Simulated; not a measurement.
# Quasiparticle gap of CsH (rocksalt (001) film, 5 layers), part 2 of 2

How far does one-shot GW move the LDA gap of CsH (rocksalt (001) film, 5 layers)?

LDA, then G0W0 on it, plane waves, PAW. Known limits of the many-body steps: not at the basis limit; coarse mesh for a sheet; no spin-orbit coupling.

So far. Step 3 (Bands along the symmetry lines): The gap is direct, at (0.500, 0.000, 0.000).

## (4) The quasiparticle correction

Now the one-shot GW correction: screening in the RPA, then the self-energy of the levels asked for.

This step: G0W0 on LDA, plane waves, PAW.

The input, input.yaml:

```yaml
crystal:
  lattice:
    - [4.5085128368, 0.0, 0.0]
    - [0.0, 4.5085128368, 0.0]
    - [0.0, 0.0, 47.4]
  atoms:
    - { symbol: Cs, position: [0.0, 0.0, 0.3722986079] }
    - { symbol: H, position: [0.5, 0.5, 0.3735148479] }
    - { symbol: Cs, position: [0.5, 0.5, 0.4362516392] }
    - { symbol: H, position: [0.0, 0.0, 0.4354455591] }
    - { symbol: Cs, position: [0.0, 0.0, 0.5] }
    - { symbol: H, position: [0.5, 0.5, 0.5] }
    - { symbol: Cs, position: [0.5, 0.5, 0.5637483608] }
    - { symbol: H, position: [0.0, 0.0, 0.5645544409] }
    - { symbol: Cs, position: [0.0, 0.0, 0.6277013921] }
    - { symbol: H, position: [0.5, 0.5, 0.6264851521] }
  periodic: [true, true, false]
kpoints:
  mp_grid: { grid: [4, 4, 1] }
hamiltonian:
  xc: lda
scf:
  occupations: { method: fixed }
  convergence: { dr2_threshold: 1.0e-10 }
gw:
  n_empty_bands: 660
  ecut_chi: 45.0
  qp_bands: [v3, c3]
  qp_kpoints: band_edges
  screening: { model: contour_deformation }
```

Launch:

```bash
dft run input.yaml --threads 4 --pin off --max-ram 17510MiB --backend cpu --events-out ev --progress --plain --runs-dir out
```

Numbers of over 12 decimals in the logs are rounded to 6 here.

What it wrote:

```text
[...]
Crystal: 10 atoms, lattice volume = 963.485 Å³
Basis set: ecut = 420 eV, 18927 PW (Γ)
Bands: 35, of which v1, the nominal top of the filled ones, is band 25 counted from 1 (24 counted from 0)
Symmetry: 16 space group operations
[...]
k-points: 6 of 16
[...]
SCF iter   1: F=—  HF=-27604.185665 eV  |F-HF|=—  |Δ(HF+E_count)|=         —  Δρ=4.39e-3  dr2=2.08e-1  ethr=1.77e-3  ⟨swp⟩=7.7  Hψ=1037  notcnv=0  defer=46
[...]
SCF iter  10: F=-27604.119534 eV  HF=-27604.119534 eV  |F-HF|=2.55e-11  |Δ(HF+E_count)|=  2.69e-10  Δρ=5.17e-8  dr2=4.72e-11  ethr=1.00e-12  ⟨swp⟩=56.5  Hψ=2410  notcnv=0
SCF 1 converged in 10 iterations: F = -27604.119534 eV  dr2 = 4.72e-11
[...]
G₀W₀ screening: q 1/6
[... further progress lines ...]
SCF converged after 10 iterations
Free energy (F): -27604.119534 eV
[...]
Internal energy: -27604.119534 eV  (E = F + TS)
E sigma→0 (E₀):  -27604.119534 eV
Fermi energy:    -3.314176 eV
[...]
--- Band table (eV; the first three rows and the last of 6) ---
  k-point 0: bands = [... 21 lower, -4.7755, -4.6592, -4.4150, -4.3952, -0.7325 (-0.7339°), -0.7321 (-0.7334°), -0.6258 (-0.6258°), -0.2606 (-0.2606°), ... 6 higher]
  k-point 1: bands = [... 21 lower, -4.2561, -4.2539, -3.9756, -3.9157, -0.6931 (-0.6932°), -0.6284 (-0.6285°), -0.4671 (-0.4671°), -0.1975 (-0.1983°), ... 6 higher]
  k-point 2: bands = [... 21 lower, -3.8719, -3.6040, -3.4789, -3.3142, -1.3572, -1.3277, -0.8770, -0.8331, ... 6 higher]
  k-point 5: bands = [... 21 lower, -4.6163, -4.3291, -4.2161, -4.0591, -0.4288, -0.4288, -0.0096, -0.0096, ... 6 higher]
  ° read free of the cell's end (the report's vacuum.weakly_bound_levels)
--- G₀W₀: contour deformation, 6 samples at zero and on the imaginary axis and 1 off it, 16 q-points, 660 empty bands' worth ---
  eigenvalues of the whole cell's RPA ε∞ on this k-mesh (on a slab, of 1 + 4πα/V) = 1.2251, 1.7321, 1.7321; static W/v taken at q = 0 is 0.659031
  gw.qp_kpoints: band_edges: 6 of 6 stored k-points solved, in 2 passes; an edge of the gap read off the rows below is read off those points alone
    ik  band        ε_KS         Σx   Σc(E_QP)       V_xc       Z   E_QP_lin       E_QP  E_QP is
     0    23     -4.6592   -13.0588     2.4138    -9.5194  0.7215    -5.8567    -5.7848  root
     0    24     -4.4150   -13.0172     2.2882    -9.5831  0.7235    -5.6364    -5.5609  root
     0    25     -4.3952   -12.9522     2.1830    -9.6458  0.7259    -5.5923    -5.5185  root
     0    26     -0.7325    -1.2505    -1.3827    -3.1761  0.8747    -0.1829    -0.1896  root
     0    27     -0.7321    -1.2604    -1.3805    -3.1854  0.8742    -0.1808    -0.1876  root
     0    28     -0.6258    -3.3489    -3.3035    -7.8102  0.8071     0.5785     0.5320  root
     1    23     -4.2539   -13.3801     2.2655    -9.9954  0.7339    -5.4312    -5.3730  root
     1    24     -3.9756   -13.2726     2.1404    -9.9883  0.7351    -5.1820    -5.1195  root
     1    25     -3.9157   -13.1966     2.0202   -10.0594  0.7393    -5.0902    -5.0326  root
     1    26     -0.6931    -2.8245    -2.4320    -6.2008  0.8330     0.2771     0.2512  root
     1    27     -0.6284    -2.7395    -2.2190    -5.8434  0.8359     0.2786     0.2566  root
     1    28     -0.4671    -3.8032    -3.1506    -8.0639  0.8083     0.6856     0.6430  root
     2    23     -3.6040   -14.0385     2.0578   -10.8932  0.7528    -4.7326    -4.6915  root
     2    24     -3.4789   -13.6487     2.0531   -10.4374  0.7407    -4.6968    -4.6372  root
     2    25     -3.3142   -13.8836     2.0411   -10.7113  0.7467    -4.4951    -4.4454  root
     2    26     -1.3572    -3.7014    -3.0195    -7.8054  0.8177    -0.2392    -0.2727  root
     2    27     -1.3277    -3.6924    -2.9881    -7.7503  0.8175    -0.2256    -0.2579  root
     2    28     -0.8770    -3.6242    -2.9830    -7.7146  0.8151     0.2708     0.2304  root
     3    23     -4.0844   -13.5515     2.1066   -10.3325  0.7423    -5.2500    -5.1967  root
     3    24     -3.8849   -13.4141     2.1761   -10.0777  0.7339    -5.1099    -5.0452  root
     3    25     -3.7727   -13.4927     2.1006   -10.2530  0.7390    -4.9696    -4.9117  root
     3    26     -0.4146    -2.9141    -2.5622    -6.4648  0.8300     0.6035     0.5739  root
     3    27     -0.3665    -3.1284    -2.6165    -6.7448  0.8264     0.6636     0.6334  root
     3    28     -0.1193    -2.9239    -2.5575    -6.4750  0.8270     0.9074     0.8744  root
     4    23     -3.9936   -13.6191     2.1431   -10.3645  0.7450    -5.1533    -5.1051  root
     4    24     -3.8715   -13.2220     2.1676    -9.8844  0.7298    -5.1121    -5.0414  root
     4    25     -3.7160   -13.4454     2.1199   -10.1812  0.7377    -4.9187    -4.8603  root
     4    26     -0.5722    -3.9977    -3.1640    -8.3049  0.8097     0.6155     0.5710  root
     4    27     -0.5336    -3.9296    -3.1202    -8.1767  0.8106     0.6362     0.5933  root
     4    28     -0.2566    -3.8716    -3.2165    -8.2663  0.8056     0.9738     0.9216  root
     5    23     -4.3291   -13.3845     2.2666    -9.9861  0.7361    -5.5175    -5.4609  root
     5    24     -4.2161   -12.9404     2.3157    -9.4511  0.7173    -5.4750    -5.3897  root
     5    25     -4.0591   -13.2084     2.2476    -9.8067  0.7274    -5.2829    -5.2132  root
     5    26     -0.4288    -3.5821    -3.3009    -8.0702  0.8066     0.8082     0.7584  root
     5    27     -0.4288    -3.5821    -3.3009    -8.0702  0.8066     0.8082     0.7584  root
     5    28     -0.0096    -3.7688    -3.2425    -8.2296  0.8027     1.2710     1.2086  root
```

Run time: 7.2 min. Hardware: 4 threads of Arm Neoverse V2, shared host; peak memory 8.9 GiB.

Numbers from this step:

| Quantity | Value |
| --- | --- |
| bands summed | 685 |
| plane waves in the screening matrix | 703 |
| q-points in the mesh | 16 |
| G0W0 gap on the mesh | 4.173 eV |
| k of the valence top | 0, -0.5, 0 |
| k of the conduction bottom | 0, -0.5, 0 |
| starting gap on the mesh | 1.957 eV |
| Z at the valence top | 0.7467 |
| Z at the conduction bottom | 0.8177 |
| least direct G0W0 gap on the computed points | 4.173 eV |

The gap on the mesh goes from 1.96 eV to 4.17 eV, a correction of +2.22 eV. Between the two edge states, bare exchange in place of the xc potential would open the gap by 7.28 eV, and correlation takes back 5.06 eV.

Limits: finite bands, cutoff and mesh; coarse mesh for a sheet; no spin-orbit coupling. v1 is the top filled band, c1 the lowest empty one. Levels before and after the correction, in eV, zero at the valence-band top of each column:

|  | conduction bottom | valence top |
| --- | --- | --- |
| Kohn-Sham | 1.96 | 0.00 |
| G0W0 | 4.17 | 0.00 |

|  | level | occupation | energy (eV) |
| --- | --- | --- | --- |
| Kohn-Sham | (0 -0.5 0) v3 | 2 | -0.290 |
| Kohn-Sham | (0 -0.5 0) v2 | 2 | -0.165 |
| Kohn-Sham | (0 -0.5 0) v1 | 2 | 0.000 |
| Kohn-Sham | (0 -0.5 0) c1 | 0 | 1.957 |
| Kohn-Sham | (0 -0.5 0) c2 | 0 | 1.986 |
| Kohn-Sham | (0 -0.5 0) c3 | 0 | 2.437 |
| G0W0 | (0 -0.5 0) v3 | 2 | -0.246 |
| G0W0 | (0 -0.5 0) v2 | 2 | -0.192 |
| G0W0 | (0 -0.5 0) v1 | 2 | 0.000 |
| G0W0 | (0 -0.5 0) c1 | 0 | 4.173 |
| G0W0 | (0 -0.5 0) c2 | 0 | 4.187 |
| G0W0 | (0 -0.5 0) c3 | 0 | 4.676 |

How the two edges are built up, in eV (the quasiparticle level is the starting level plus Σx plus Σc less Vxc):

| run | edge | start | Σx | Σc | Vxc | Z | QP |
| --- | --- | --- | --- | --- | --- | --- | --- |
| G0W0 | valence top | -3.31 | -13.88 | 2.04 | -10.71 | 0.75 | -4.45 |
| G0W0 | conduction bottom | -1.36 | -3.70 | -3.02 | -7.81 | 0.82 | -0.27 |

## (5) What spin-orbit coupling does to the gap

Spin-orbit coupling can split or shift the edges; a non-collinear run measures by how much.

This step: DFT, LDA with spin-orbit coupling, plane waves, PAW.

input.yaml, the sections that differ from step 4:

```yaml
kpoints:
  mp_grid: { grid: [4, 4, 1] }
  band_path:
    path: [[0.0, 0.0, 0.0], [0.5, 0.0, 0.0], [0.5, 0.5, 0.0], [0.0, 0.5, 0.0]]
    npoints: 1
scf:
  occupations: { method: fixed }
  n_extra_bands: 14
magnetization:
  noncollinear: true
  spin_orbit: true
output:
  eigenvalues: true
  forces: true
  stress: true
  write_density: true
  write_potential: true
  elf: true
  volumetric_format: npy
# crystal, hamiltonian: as in step 4
# gw: removed
```

What it wrote:

```text
[...]
non-collinear run that drives no moment, with spin-orbit: no starting moment large enough to seed its density (crystal.atoms[].spin), no starting occupations that ask for one, no magnetisation constraint and no magnetic field, so the semilocal B_xc is pinned to zero
Crystal: 10 atoms, lattice volume = 963.485 Å³
Basis set: ecut = 420 eV, 18927 PW (Γ)
Bands: 64, of which v1, the nominal top of the filled ones, is band 50 counted from 1 (49 counted from 0)
Symmetry: 16 space group operations + 16 with time reversal
[...]
k-points: 6 of 16
Projection manifold: j_resolved (fully-relativistic pseudo-atomic orbitals)
[...]
SCF iter   1: F=—  HF=-27628.885956 eV  |F-HF|=—  |Δ(HF+E_count)|=         —  Δρ=2.43e-2  dr2=1.10e1  dr2_m=0.00e0 (ungated)  ethr=3.10e-3  |M|=0.00e0 ∫|m|=0.00e0 μB  |m|>n=0.0e0 m-floor=0.0e0 τ_xc=0.0e0  β_m=0.30  ⟨swp⟩=10.7  Hψ=1047  notcnv=0  defer=58
[...]
spin=Noncollinear: Resta preconditioning applied to the charge; magnetization (m_x, m_y, m_z) channels mix plain (no charge-response kernel on spin).
SCF iter   2: F=—  HF=-27625.850292 eV  |F-HF|=—  |Δ(HF+E_count)|=    3.04e0  Δρ=1.24e-2  dr2=3.41e0  dr2_m=0.00e0 (ungated)  ethr=3.10e-3  |M|=0.00e0 ∫|m|=0.00e0 μB  |m|>n=0.0e0 m-floor=0.0e0 τ_xc=0.0e0  β_m=0.48  ⟨swp⟩=4.0  Hψ=376  notcnv=0  defer=60
[...]
site 9: m = (+0.0000, +0.0000, +0.0000) μB, |m| = 0.0000 μB  (R = 1.23 Å)
Free energy (F): -27624.633059 eV
[...]
Internal energy: -27624.633059 eV  (E = F + TS)
E sigma→0 (E₀):  -27624.633059 eV
Fermi energy:    -3.314836 eV
[...]
--- Forces (eV/Å), atoms counted from 1 ---
  atom   1  Cs     0.00000000     0.00000000    -0.00103594
  atom   2  H      0.00000000     0.00000000    -0.00153522
  atom   3  Cs     0.00000000     0.00000000    -0.00048513
  atom   4  H      0.00000000     0.00000000    -0.00133369
  atom   5  Cs    -0.00000000     0.00000000     0.00000000
  atom   6  H      0.00000000     0.00000000     0.00000000
  atom   7  Cs     0.00000000     0.00000000     0.00048513
  atom   8  H      0.00000000     0.00000000     0.00133369
  atom   9  Cs     0.00000000     0.00000000     0.00103594
  atom  10  H      0.00000000     0.00000000     0.00153522
  max |Σ_I F_I| component: 3.45e-31 eV/Å
--- 2D stress c σ (N/m, compression-positive) ---
       -2.234770       0.000000       0.000000
        0.000000      -2.234770       0.000000
        0.000000       0.000000       0.000000
  P = ½ c Tr σ = -2.2348 N/m
--- Band table (eV; the first three rows and the last of 6) ---
  k-point 0: bands = [... 46 lower, -4.4161, -4.4161, -4.3951, -4.3951, -0.7353 (-0.7366°), -0.7353 (-0.7366°), -0.7348 (-0.7361°), -0.7348 (-0.7361°), ... 10 higher]
  k-point 1: bands = [... 46 lower, -3.9768, -3.9768, -3.9156, -3.9156, -0.6963 (-0.6964°), -0.6963 (-0.6964°), -0.6290 (-0.6292°), -0.6290 (-0.6292°), ... 10 higher]
  k-point 2: bands = [... 46 lower, -3.4803, -3.4803, -3.3148, -3.3148, -1.3573, -1.3573, -1.3279, -1.3279, ... 10 higher]
  k-point 5: bands = [... 46 lower, -4.2188, -4.2188, -4.0620, -4.0620, -0.4342, -0.4342, -0.4267, -0.4267, ... 10 higher]
  ° read free of the cell's end (the report's vacuum.weakly_bound_levels)
[key lines of the parts left out:]
SCF converged after 8 iterations
Magnetization: |M| = 0.0000 μB,  M = (+0.0000, +0.0000, +0.0000) μB
```

Wall time 66 s (4 threads); peak memory 3.6 GiB; 4.3 min of CPU time.

Numbers from this step:

- gap: 1.958 eV
- valence top at: X
- conduction bottom at: X
- least direct gap: 1.958 eV
- cell height: 47.40 Å
- thickness between outer atoms: 12.11 Å
- ionisation potential (top face): 3.315 eV
- electron affinity (top face): 1.357 eV

The gap is that of LDA.

With spin-orbit coupling the LDA gap goes from 1.957 eV to 1.958 eV, a change of +0.001 eV, read at the same corners and edge points and on the mesh. Added to the G0W0 gap, 4.173 eV, it gives 4.173 eV.

## (6) Summary of results

| Property | Result |
| --- | --- |
| LDA gap | 1.96 eV, direct |
| G0W0 gap on the mesh | 4.17 eV, from k = (0.000, -0.500, 0.000) to k = (0.000, -0.500, 0.000) |
| with the spin-orbit change | 4.17 eV |
| GW settings | 4×4×1 mesh, 660 empty bands, screening to 45 eV |
| known limits | not at the basis limit; coarse mesh for a sheet |

The correction moves the gap on the mesh from 1.96 eV to 4.17 eV (+2.22 eV): the valence edge shifts by −1.13 eV and the conduction edge by +1.08 eV on the run's own scale; in a sheet such absolute shifts are far from their band limit. Z is 0.75 and 0.82 at the edges, as usual for well-defined quasiparticles. The GW step took 7.2 min, about 26 times the 17 s of the LDA step. The run is at finite bands, cutoff and mesh; with a second rung (298 bands and 25 eV gave 4.11 eV, 685 bands and 45 eV 4.17 eV), a line in one over the bands estimates the limit at 4.22 eV on this mesh. In a film the band edges may be surface states, so its gap need not approach the bulk's. At these cutoffs the gaps of films stand short of the band limit, often by tenths of an eV, while the trend with thickness is less touched. The mesh in the plane is coarse for a sheet; gap and any exciton binding can still move on denser ones.

[Paths, hosts, dates, memory and timing lines, banners, echoed tables and standing remarks are left out of the program output.]

[Logs are printed without paths, hosts, clocks, repeated set-up lines and the standing remarks that a program may print on its own settings, such as how far it seeks lower states.]

[Runs of the session that timed out or met a known fault of the program may be left out.]

[Cells called generated may have been cut or substituted from an entry of the Crystallography Open Database or the Materials Project.]

[Hosts, paths, dates, database ids (printed as entryN), source tags and the programs' standing remarks are cut or masked in the printed files.]
